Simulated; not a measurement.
## Photoemission of Si(111) with SiH2Cl on 25 % of the top atoms and H on the rest

Wanted: the XPS lines and the band structure of Si(111) with SiH2Cl on 25 % of the top atoms and H on the rest.

Program: an electronic-structure code. Level of theory: DFT, PBE, plane-wave PAW, scalar-relativistic; PAW set soft_1. Results are calculated unless marked as measured.

This is a report of a sequence of runs, with most program output left out.

### Step 1. Starting point

The cell holds 35 atoms: 1 Cl, 9 H and 25 Si. Its edges and angles: a = 7.679 Å, b = 7.679 Å, c = 25.368 Å, α = 90.0°, β = 90.0°, γ = 60.0°. It derives from Si. How the cell was made: terminated face; group: SiH2Cl; share of top atoms: 0.25; rest: H; oxygen in back bonds: 0; lower face: H. Regions: ad, 7 atoms (1 Si, 1 Cl and 5 H); L1, 4 atoms (4 Si); L2, 4 atoms (4 Si); L3, 4 atoms (4 Si); mid, 4 atoms (4 Si); rest, 12 atoms (8 Si and 4 H). Vacuum lies along c.

### Step 2. Relaxation

Levels and vacuum steps follow bond lengths, so the atoms are relaxed first. 12 atoms are held to stand for the bulk. A dipole correction cancels the field between unlike faces.

input.yaml reads:

```yaml
crystal:
  lattice:
    - [7.6791796437, 0.0, 0.0]
    - [3.8395898218, 6.6503646517, 0.0]
    - [0.0, 0.0, 25.3684769138]
  atoms:
    - { symbol: Cl, position: [5.7425e-05, 0.251710412, 0.724066998] }
    - { symbol: H, position: [0.817008284, 4.0703e-05, 0.716694068] }
    - { symbol: H, position: [0.18295153, 0.817008802, 0.716694068] }
    - { symbol: Si, position: [0.0, 0.0, 0.697076808] }
    - { symbol: H, position: [0.5, 0.0, 0.665541608] }
    - { symbol: H, position: [0.0, 0.5, 0.665541608] }
    - { symbol: H, position: [0.5, 0.5, 0.665541608] }
    - { symbol: Si, position: [0.0, 0.0, 0.611537577] }
[... 23 atom lines left out ...]
    - { symbol: H, position: [0.0, 0.0, 0.275933002] }
    - { symbol: H, position: [0.5, 0.0, 0.275933002] }
    - { symbol: H, position: [0.0, 0.5, 0.275933002] }
    - { symbol: H, position: [0.5, 0.5, 0.275933002] }
kpoints:
  mp_grid: { grid: [3, 3, 1] }
scf:
  occupations: { method: fermi_dirac, width: 0.02 }
  n_extra_bands: 25
hamiltonian:
  xc: pbe
  pseudopotentials: { kind: paw, paw: { folder: soft_1 } }
output:
  forces: true
  write_potential: true
  volumetric_format: []
efield:
  axis: 3
  dipole_correction: true
relax:
  f_tol: 0.03
  max_steps: 70
  constraints: [{ sites: [23, 24, 25, 26, 27, 28, 29, 30, 31, 32, 33, 34] }]
```

Launch:

```sh
> dft run input.yaml --threads 4 --pin off --max-ram 14336MiB --backend cpu --events-out ev --progress --plain --runs-dir out
```

Wall time 12 min (4 threads of AMD EPYC (Zen 3), shared host); peak memory 2.4 GiB.

The steps of the relaxation:

| step | energy less that of the first step (eV) | largest force component (eV/Å) |
| --- | --- | --- |
| 1 | 0.0000 | 2.9004 |
| 2 | -0.6834 | 1.1271 |
| 3 | -0.8664 | 0.1574 |
| 4 | -0.8903 | 0.0704 |
| 5 | -0.8946 | 0.0401 |
| 6 | -0.9004 | 0.0196 |
| 7 | -0.9016 | 0.1829 |
| 8 | -0.9042 | 0.1555 |
| 9 | -0.9078 | 0.0697 |
| 10 | -0.9096 | 0.0366 |
| 11 | -0.9075 | 0.2037 |
| 12 | -0.9089 | 0.0499 |
| 13 | -0.9104 | 0.0061 |
| 14 | -0.9114 | 0.0593 |
| 15 | -0.9117 | 0.0486 |
| 16 | -0.9123 | 0.0231 |
| 17 | -0.9123 | 0.0231 |
| 18 | -0.9125 | 0.0109 |

Relaxation steps 11, 12 were tried and not accepted.

The atoms that moved most (Å):

| atom | dx | dy | dz | length |
| --- | --- | --- | --- | --- |
| Cl1 | 0.440 | -0.858 | 0.522 | 1.097 |
| H3 | -0.884 | -0.327 | 0.180 | 0.959 |
| H2 | -0.024 | 0.544 | 0.200 | 0.580 |
| Si4 | -0.175 | -0.119 | 0.232 | 0.314 |
| H7 | -0.006 | 0.002 | 0.163 | 0.163 |
| H6 | 0.004 | 0.032 | 0.150 | 0.154 |
| H5 | 0.020 | -0.013 | 0.150 | 0.152 |
| Si8 | 0.001 | 0.001 | 0.052 | 0.052 |

This step gave:

* free energy: -17118.1850 eV
* Fermi energy: 0.1988 eV
* symmetry operations: 1
* gap on the k-mesh: 1.129 eV
* ionisation potential, upper face: 5.138 eV
* upper vacuum level less the lowest empty level (Kohn–Sham affinity): 4.009 eV
* ionisation potential, lower face: 4.692 eV

The relaxation ends 26 meV an atom lower, with a largest force component of 0.011 eV/Å on the free atoms.

### Step 3. Layer-resolved bands, DOS and potential

This is the main run. States are solved along the surface zone's path and weighed by where they lie along the normal, since photoemission sees the top layers. The cell holds 4 small cells, so the bands are unfolded.

input.yaml reads:

```yaml
crystal:
  lattice:
    - [7.6791796437, 0.0, 0.0]
    - [3.8395898218, 6.6503646517, 0.0]
    - [0.0, 0.0, 25.3684769138]
  atoms:
    - { symbol: Cl, position: [0.1218749043, 0.122666998, 0.744650473] }
    - { symbol: H, position: [0.7729514254, 0.0818106384, 0.7245640404] }
    - { symbol: H, position: [0.0924829838, 0.7678191522, 0.7237880703] }
    - { symbol: Si, position: [-0.0138969273, -0.0178757108, 0.7062234571] }
    - { symbol: H, position: [0.5035839361, -0.0019128786, 0.6714606029] }
    - { symbol: H, position: [-0.0018558158, 0.5048728842, 0.6714703461] }
    - { symbol: H, position: [0.4991119384, 0.5002706889, 0.6719627267] }
    - { symbol: Si, position: [1.84349e-05, 0.0001196832, 0.613587479] }
[... 23 atom lines left out ...]
    - { symbol: H, position: [0.0, 0.0, 0.275933002] }
    - { symbol: H, position: [0.5, 0.0, 0.275933002] }
    - { symbol: H, position: [0.0, 0.5, 0.275933002] }
    - { symbol: H, position: [0.5, 0.5, 0.275933002] }
kpoints:
  mp_grid: { grid: [3, 3, 1] }
scf:
  occupations: { method: fermi_dirac, width: 0.02 }
  n_extra_bands: 39
hamiltonian:
  xc: pbe
  pseudopotentials: { kind: paw, paw: { folder: soft_1 } }
output:
  forces: true
  write_potential: true
  volumetric_format: []
  dos:
    projected:
      site_lists:
        adsorbate: [3, 0, 1, 2, 4, 5, 6]
        layer_1: [7, 8, 9, 10]
        layer_2: [11, 12, 13, 14]
        layer_3: [15, 16, 17, 18]
        middle: [19, 20, 21, 22]
        other_layers: [23, 24, 25, 26, 27, 28, 29, 30, 31, 32, 33, 34]
    de: 0.05
    e_range: [-30, 12]
    method: { smearing: { sigma: 0.12, scheme: gaussian } }
  eigenstates:
    kpoints:
      - [0.33333333, -0.33333333, 0.0]
      - [0.25, -0.375, 0.0]
      - [0.16666667, -0.41666667, 0.0]
      - [0.08333333, -0.45833333, 0.0]
      - [0.0, 0.5, 0.0]
      - [-0.08333333, 0.45833333, 0.0]
      # [... 29 more points ...]
      - [0.25, 0.5, 0.0]
      - [0.29166667, -0.41666667, 0.0]
    e_range: [-8.0, 6.0]
    unfold:
      supercell_matrix: [[2, 0, 0], [0, 2, 0], [0, 0, 1]]
      layers:
        axis: 3
        edges: [0.118257, 0.361459, 0.408168, 0.612416, 0.642526, 0.902324]
efield:
  axis: 3
  dipole_correction: true
```

Elapsed: 12 min, on 4 threads; peak memory 4.8 GiB; 43 min of CPU time.

Numbers from this step:

| Property | Result |
| --- | --- |
| Fermi energy | 0.1942 eV |
| zero of energy | valence-band maximum |
| share of occupied states in no projected shell | 0.0118 of the occupied states in the window |

A(k,E), total over k along the path and E. Zero: valence-band maximum.

Ten even steps from '_' (0.08 eV⁻¹) to '@' (6.58 eV⁻¹), each cell a mean:
```
::::--++++++==++++**--::::::--++##==--::::::::....::::==--::
------==****##**--==**==----++##**==--==----::::::..--==----
......::--++**********@@@@@@%%++------::::----::--====--....
__..::::....::--++++**********++--::::::....::::::--++::..__
====------------====++++====++==--::::--::......::--::::====
..........__________..::----....::::::::--====------::::....
__________________________________..::::::::------..________
________________________________________........____________
______________________......________________________________
__________________..--++**++--::..__________________________
______________..--==++**####**==--::::....__________________
______....::::--==++++--::::==++======----::::::::..________
..::::....::====----::______..------------======----::::::..
--------==++==------..........::--::::::--------------------
::----====--::----....______....::--::::::::::::--====----::
====++==------::::..............::::--::::::::::::::--======
======--::::::..__________________..::::::::::::::::--======
::........::........__________......::::..................::
______..::................................__________________
____..........______________________........________________
::::::::..................................::::------------::
............____________________________....................
```
Columns: k along the path (Å⁻¹) from 0 to 2.58; rows upwards: E (eV) from -7.14 to 5.03.

A(k,E), top over k along the path and E. Zero: valence-band maximum.

Ten even steps from '0' (0.012 eV⁻¹) to '9' (0.704 eV⁻¹), each cell a mean:
```
456555568999899998765555566654
876665665678888775554444333568
333456666555444444434444555443
123322233344444433322333334321
543333333322222221122100122345
122211000001111111112221111221
000000000000000000000111110000
000000000000000000000000000000
000000000000000000000000000000
000000000000000000000000000000
000000011122222110000000000000
000111112222122222221111110000
222212232211111222222222222222
444555544455555555555555555544
776555555555445556666555556677
776655545555555554456677777777
556654443332222334445667766655
988888877766666777898888888899
222222344544444554322211111222
000112111111111111121100000000
001111111111111111111111111000
000010000000000000001100000000
```
Columns: k along the path (Å⁻¹) from 0 to 2.58; rows upwards: E (eV) from -7.14 to 5.03.

A(k,E), middle over k along the path and E. Zero: valence-band maximum.

Ten even steps from '0' (0.04 eV⁻¹) to '9' (3.12 eV⁻¹), each cell a mean:
```
113545444521111463111111111321
222367763252124663333322112322
001235667769998644322222343310
012211235577777532221112235210
543334444565455433333111232345
122110000013432233224544332221
000000000000100001222234420000
000000000000000000001222000000
000000000001210000000000000000
000000000145664220000000000000
000000123468887533221000000000
000122245665236654443333210000
122212454430002344444444443221
433356433300000232223444433344
223443233100000023222233454322
234322322111111112221111123332
443221220000000001211111112344
110002100000000000120000000011
000121110000000001112000000000
001211000000000000011210000000
332211111111111111111233344443
211111000000000000001122111122
```
Columns: k along the path (Å⁻¹) from 0 to 2.58; rows upwards: E (eV) from -7.14 to 5.03.

A(k,E), bottom over k along the path and E. Zero: valence-band maximum.

Values in eV⁻¹, 12 rows by 16 columns, each cell a mean:
```
0.52 0.58 0.89 0.99 0.98 0.95 0.54 0.65 1.24 0.90 0.62 0.40 0.35 0.28 0.64 0.55
0.21 0.33 0.50 0.72 0.93 1.08 1.44 1.36 0.74 0.45 0.34 0.41 0.43 0.57 0.51 0.22
0.39 0.32 0.30 0.32 0.40 0.60 0.62 0.63 0.54 0.43 0.41 0.33 0.28 0.47 0.32 0.39
0.05 0.05 0.04 0.04 0.04 0.06 0.17 0.11 0.09 0.21 0.33 0.44 0.51 0.26 0.11 0.05
0.02 0.02 0.02 0.02 0.04 0.09 0.27 0.19 0.07 0.05 0.05 0.06 0.06 0.03 0.02 0.02
0.02 0.02 0.04 0.10 0.32 0.73 0.96 0.92 0.56 0.29 0.17 0.08 0.06 0.04 0.02 0.02
0.10 0.17 0.22 0.47 0.62 0.56 0.21 0.34 0.60 0.53 0.55 0.56 0.53 0.36 0.17 0.09
0.39 0.41 0.66 0.53 0.49 0.16 0.10 0.11 0.31 0.42 0.31 0.33 0.35 0.51 0.46 0.40
0.86 0.83 0.60 0.50 0.27 0.21 0.20 0.21 0.21 0.40 0.49 0.44 0.48 0.54 0.78 0.85
0.24 0.18 0.17 0.16 0.11 0.09 0.08 0.09 0.10 0.14 0.21 0.21 0.19 0.17 0.18 0.24
0.06 0.16 0.28 0.28 0.25 0.24 0.24 0.24 0.25 0.27 0.29 0.20 0.07 0.06 0.06 0.06
0.31 0.28 0.26 0.23 0.22 0.23 0.23 0.23 0.22 0.22 0.24 0.34 0.35 0.34 0.32 0.31
```
Columns: k along the path (Å⁻¹) from 0 to 2.58; rows upwards: E (eV) from -7.14 to 5.03.

Peaks of A(k,E) at the labelled points: for each region the eleven nearest the zero at most, each over 6 % of that point's highest, less those above the energy where the solved bands run out; weight and spread sum the levels within three half widths or 0.3 eV, so near peaks share levels. Peaks of the spectral function, the first 40 of 119 rows:

| point | weight on | E (eV) | A (1/eV) | weight near the peak | rms spread of levels (eV) |
| --- | --- | --- | --- | --- | --- |
| K | total | -6.58 | 4.265 | 2.026 | 0.029 |
| K | total | -4.36 | 2.963 | 2.531 | 0.29 |
| K | total | -3.9 | 4.869 | 3.147 | 0.192 |
| K | total | -2.92 | 2.23 | 1.26 | 0.143 |
| K | total | -2.28 | 4.524 | 2.163 | 0.069 |
| K | total | 2.42 | 5.089 | 2.953 | 0.095 |
| K | total | 4.4 | 3.369 | 2.333 | 0.176 |
| K | top | -6.56 | 0.074 | 0.041 | 0.112 |
| K | top | -5.3 | 0.16 | 0.042 | 0.056 |
| K | top | -4.56 | 0.83 | 0.59 | 0.161 |
| K | top | -3.62 | 0.688 | 0.37 | 0.123 |
| K | top | -2.84 | 0.75 | 0.477 | 0.156 |
| K | top | -2.26 | 0.286 | 0.185 | 0.195 |
| K | top | -1.04 | 0.058 | 0.019 | 0.032 |
| K | top | 2.42 | 0.575 | 0.325 | 0.094 |
| K | top | 4.38 | 0.7 | 0.524 | 0.187 |
| K | top | 5.12 | 0.403 | 0.236 | 0.156 |
| K | middle | -6.58 | 2.808 | 1.332 | 0.022 |
| K | middle | -4.36 | 1.612 | 1.255 | 0.235 |
| K | middle | -3.92 | 1.878 | 1.085 | 0.186 |
| K | middle | -2.92 | 0.951 | 0.491 | 0.121 |
| K | middle | -2.28 | 2.705 | 1.273 | 0.043 |
| K | middle | 2.42 | 2.742 | 1.565 | 0.091 |
| K | middle | 4.4 | 1.084 | 0.721 | 0.17 |
| K | bottom | -6.56 | 0.812 | 0.378 | 0.004 |
| K | bottom | -3.9 | 1.529 | 0.995 | 0.172 |
| K | bottom | -3.62 | 1.022 | 0.976 | 0.156 |
| K | bottom | -3.14 | 0.481 | 0.248 | 0.183 |
| K | bottom | -2.28 | 0.765 | 0.346 | 0.031 |
| K | bottom | 2.42 | 0.807 | 0.481 | 0.1 |
| K | bottom | 4.4 | 0.893 | 0.616 | 0.175 |
| Γ | total | -3.54 | 1.768 | 0.92 | 0.078 |
| Γ | total | -2.62 | 1.31 | 0.677 | 0.111 |
| Γ | total | -0.86 | 5.721 | 4.906 | 0.235 |
| Γ | total | -0.46 | 5.364 | 3.994 | 0.2 |
| Γ | total | 0 | 4.906 | 2.995 | 0.21 |
| Γ | total | 1.86 | 2.793 | 2.045 | 0.181 |
| Γ | total | 2.2 | 3.069 | 3.005 | 0.298 |
| Γ | total | 2.58 | 3.141 | 2.549 | 0.306 |
| Γ | total | 3.1 | 5.041 | 2.816 | 0.196 |

The DOS has structure finer than the step of the table below, so its rows give means over 1 eV, whole bins alone (the curve runs from -17.7 to 4.84 eV). Peaks (eV: height): total -6.6: 25.8, -1.7: 25.8, 3.6: 29.3, 4.2: 40.6; Si 3p -2.3: 21.8, -1.7: 23.4, 3.6: 18.3, 4.2: 21.6; Si 3s -9.8: 8.08, -9.5: 8.66, -9.0: 10.8, -6.6: 11.3; H 1s -6.5: 1.97, -4.6: 2.71, -4.0: 3.36, -2.8: 2.56; Cl 3p -4.8: 4.42, -3.7: 2.72, -2.8: 4.02.

DOS against E, zero at the valence-band maximum; means over each step; values in states/eV/cell:

| E (eV) | total | Si 3p | Si 3s | H 1s | Cl 3p | Cl 3s |
| --- | --- | --- | --- | --- | --- | --- |
| -17 | 0 | 0 | 0 | 0 | 0 | 0 |
| -16 | 2.00 | 0.153 | 0.125 | 0.0120 | 0.0174 | 1.68 |
| -15 | 0.00420 | 3.2e-4 | 2.6e-4 | 2.5e-5 | 3.7e-5 | 0.00354 |
| -14 | 0 | 0 | 0 | 0 | 0 | 0 |
| -13 | 0 | 0 | 0 | 0 | 0 | 0 |
| -12 | 0.155 | 0.00725 | 0.143 | 0.00326 | 2.1e-5 | 4.8e-5 |
| -11 | 3.95 | 0.687 | 3.11 | 0.110 | 0.00163 | 0.00283 |
| -10 | 7.20 | 1.71 | 5.15 | 0.257 | 0.0109 | 0.0115 |
| -9 | 9.59 | 2.36 | 6.46 | 0.547 | 0.101 | 0.0551 |
| -8 | 5.76 | 1.50 | 3.43 | 0.604 | 0.128 | 0.0521 |
| -7 | 8.15 | 3.43 | 3.93 | 0.669 | 0.0301 | 0.00691 |
| -6 | 8.71 | 4.20 | 3.56 | 0.794 | 0.0509 | 0.00485 |
| -5 | 6.98 | 2.91 | 1.18 | 1.34 | 1.38 | 0.0408 |
| -4 | 15.2 | 10.4 | 1.18 | 2.38 | 1.07 | 0.00175 |
| -3 | 18.1 | 13.4 | 0.841 | 1.53 | 2.05 | 9.1e-4 |
| -2 | 19.5 | 17.5 | 0.688 | 0.665 | 0.453 | 6.8e-4 |
| -1 | 8.90 | 8.19 | 0.122 | 0.366 | 0.0811 | 2.6e-4 |
| 0 | 1.83 | 1.78 | 1.1e-4 | 0.00106 | 5.9e-4 | 4.0e-5 |
| 1 | 2.05 | 1.17 | 0.539 | 0.0411 | 0.00232 | 3.7e-4 |
| 2 | 11.5 | 6.27 | 2.95 | 0.389 | 0.0502 | 0.0109 |
| 3 | 19.3 | 11.2 | 3.24 | 0.956 | 0.131 | 0.0343 |
| 4 | 27.2 | 15.0 | 2.95 | 1.26 | 0.109 | 0.0303 |

This run's widths, added to any smearing of the DOS itself: Gaussian 0.6 eV, Lorentzian 0.05 eV plus 0.05 an eV of depth. Table of intensity by binding energy, zero at the valence-band maximum; values in % of the maximum within 13 eV:

| binding energy (eV) | 21.2 eV | 40.8 eV | 1253.6 eV | 1486.7 eV | 9251.7 eV |
| --- | --- | --- | --- | --- | --- |
| -1 | 0.631 | 1.09 | 0.958 | 0.889 | 0.579 |
| 0 | 1.93 | 5.70 | 4.53 | 3.92 | 1.16 |
| 1 | 15.9 | 39.4 | 24.4 | 20.9 | 5.67 |
| 2 | 37.6 | 69.1 | 51.2 | 44.7 | 15.6 |
| 3 | 90.5 | 91.9 | 67.5 | 59.0 | 20.3 |
| 4 | 69.9 | 92.6 | 52.8 | 47.2 | 22.4 |
| 5 | 57.6 | 67.0 | 47.1 | 43.5 | 27.8 |
| 6 | 18.6 | 47.8 | 60.4 | 59.4 | 55.1 |
| 7 | 14.2 | 42.9 | 57.8 | 57.3 | 55.0 |
| 8 | 16.6 | 51.0 | 64.9 | 64.5 | 62.4 |
| 9 | 16.5 | 64.0 | 98.4 | 98.2 | 97.7 |
| 10 | 8.78 | 41.8 | 75.7 | 75.9 | 76.9 |
| 11 | 3.60 | 20.9 | 41.2 | 41.4 | 42.4 |
| 12 | - | 5.59 | 10.7 | 10.8 | 11.0 |
| 13 | - | 2.71 | 4.66 | 4.66 | 4.69 |
| 14 | - | 3.24 | 5.50 | 5.49 | 5.56 |
| 15 | - | 11.0 | 19.1 | 19.0 | 19.5 |
| 16 | - | 29.3 | 50.9 | 50.7 | 52.0 |
| 17 | - | 5.46 | 9.41 | 9.38 | 9.59 |

Maxima picked by a test of local sharpness, so broad peaks and shoulders can be missing; peaks within 0.45 eV of a curve's cut are left out. Valence peaks, by row:

| photon energy (eV) | binding energy (eV) | height (% of the maximum within 13 eV) | main shell | its share (%) |
| --- | --- | --- | --- | --- |
| 21.2 | 8.438 | 18.84 | H 1s | 52.2 |
| 21.2 | 6.438 | 19.19 | H 1s | 56.97 |
| 21.2 | 4.638 | 77.8 | Cl 3p | 58.14 |
| 21.2 | 3.688 | 78.29 | Cl 3p | 49.9 |
| 21.2 | 2.788 | 100 | Cl 3p | 66.02 |
| 40.8 | 15.79 | 31.92 | Cl 3s | 86.99 |
| 40.8 | 8.838 | 64.6 | Si 3s | 65.64 |
| 40.8 | 6.488 | 55.6 | Si 3s | 47.27 |
| 40.8 | 4.538 | 90.39 | H 1s | 57.59 |
| 40.8 | 3.738 | 100 | H 1s | 51.31 |
| 40.8 | 2.738 | 98.74 | H 1s | 45.07 |
| 1254 | 15.79 | 55.47 | Cl 3s | 94.69 |
| 1254 | 9.188 | 100 | Si 3s | 92.23 |
| 1254 | 6.488 | 76.75 | Si 3s | 85.03 |
| 1254 | 4.738 | 49.77 | Cl 3p | 41.16 |
| 1254 | 3.588 | 61.57 | Si 3p | 38.89 |
| 1254 | 2.738 | 71.89 | Cl 3p | 41.24 |
| 1487 | 15.79 | 55.32 | Cl 3s | 94.89 |
| 1487 | 9.188 | 100 | Si 3s | 93.14 |
| 1487 | 6.488 | 75.78 | Si 3s | 87.19 |
| 1487 | 4.738 | 45.02 | Si 3s | 39.67 |
| 1487 | 3.588 | 54.92 | Si 3p | 36.4 |
| 1487 | 2.738 | 62.54 | Cl 3p | 39.79 |
| 9252 | 15.79 | 56.72 | Cl 3s | 96.07 |
| 9252 | 9.188 | 100 | Si 3s | 97.11 |
| 9252 | 6.488 | 71.75 | Si 3s | 97.53 |
| 9252 | 3.638 | 25.19 | Si 3s | 81.32 |

From the valence-band maximum. Table of planar mean, electrostatic potential by z:

| z (Å) | planar mean, electrostatic potential (eV) |
| --- | --- |
| 0.0 | 4.96 |
| 0.5 | 4.87 |
| 1.0 | 4.78 |
| 1.5 | 4.70 |
| 2.0 | 4.69 |
| 2.5 | 4.69 |
| 3.0 | 4.69 |
| 3.5 | 4.69 |
| 4.0 | 4.69 |
| 4.5 | 4.69 |
| 5.0 | 4.69 |
| 5.5 | 4.66 |
| 6.0 | 4.55 |
| 6.5 | 4.04 |
| 7.0 | 2.34 |
| 7.5 | 1.84 |
| 8.0 | -3.68 |
| 8.5 | -7.51 |
| 9.0 | -9.43 |
| 9.5 | -5.39 |
| 10.0 | -0.0271 |
| 10.5 | 2.03 |
| 11.0 | -1.95 |
| 11.5 | -6.29 |
| 12.0 | -10.0 |
| 12.5 | -6.35 |
| 13.0 | -2.07 |
| 13.5 | 2.03 |
| 14.0 | 0.0272 |
| 14.5 | -5.40 |
| 15.0 | -9.41 |
| 15.5 | -7.61 |
| 16.0 | -3.72 |
| 16.5 | 1.86 |
| 17.0 | 2.17 |
| 17.5 | 2.14 |
| 18.0 | 1.85 |
| 18.5 | 1.00 |
| 19.0 | 2.37 |
| 19.5 | 3.83 |
| 20.0 | 4.90 |
| 20.5 | 5.09 |
| 21.0 | 5.13 |
| 21.5 | 5.14 |
| 22.0 | 5.14 |
| 22.5 | 5.14 |
| 23.0 | 5.14 |
| 23.5 | 5.14 |
| 24.0 | 5.14 |
| 24.5 | 5.11 |
| 25.0 | 5.03 |

(Continued in part 2 of 2.)

[Logs are printed without paths, hosts, clocks, repeated set-up lines and the standing remarks that a program may print on its own settings, such as how far it seeks lower states.]

[Hosts, paths, dates, database ids (printed as entryN), source tags and the programs' standing remarks are cut or masked in the printed files.]

[Maps of the electrostatic potential energy from the program leave out the sawtooth potential of an applied field or a dipole correction, so their vacuum need not be flat; work functions include it.]
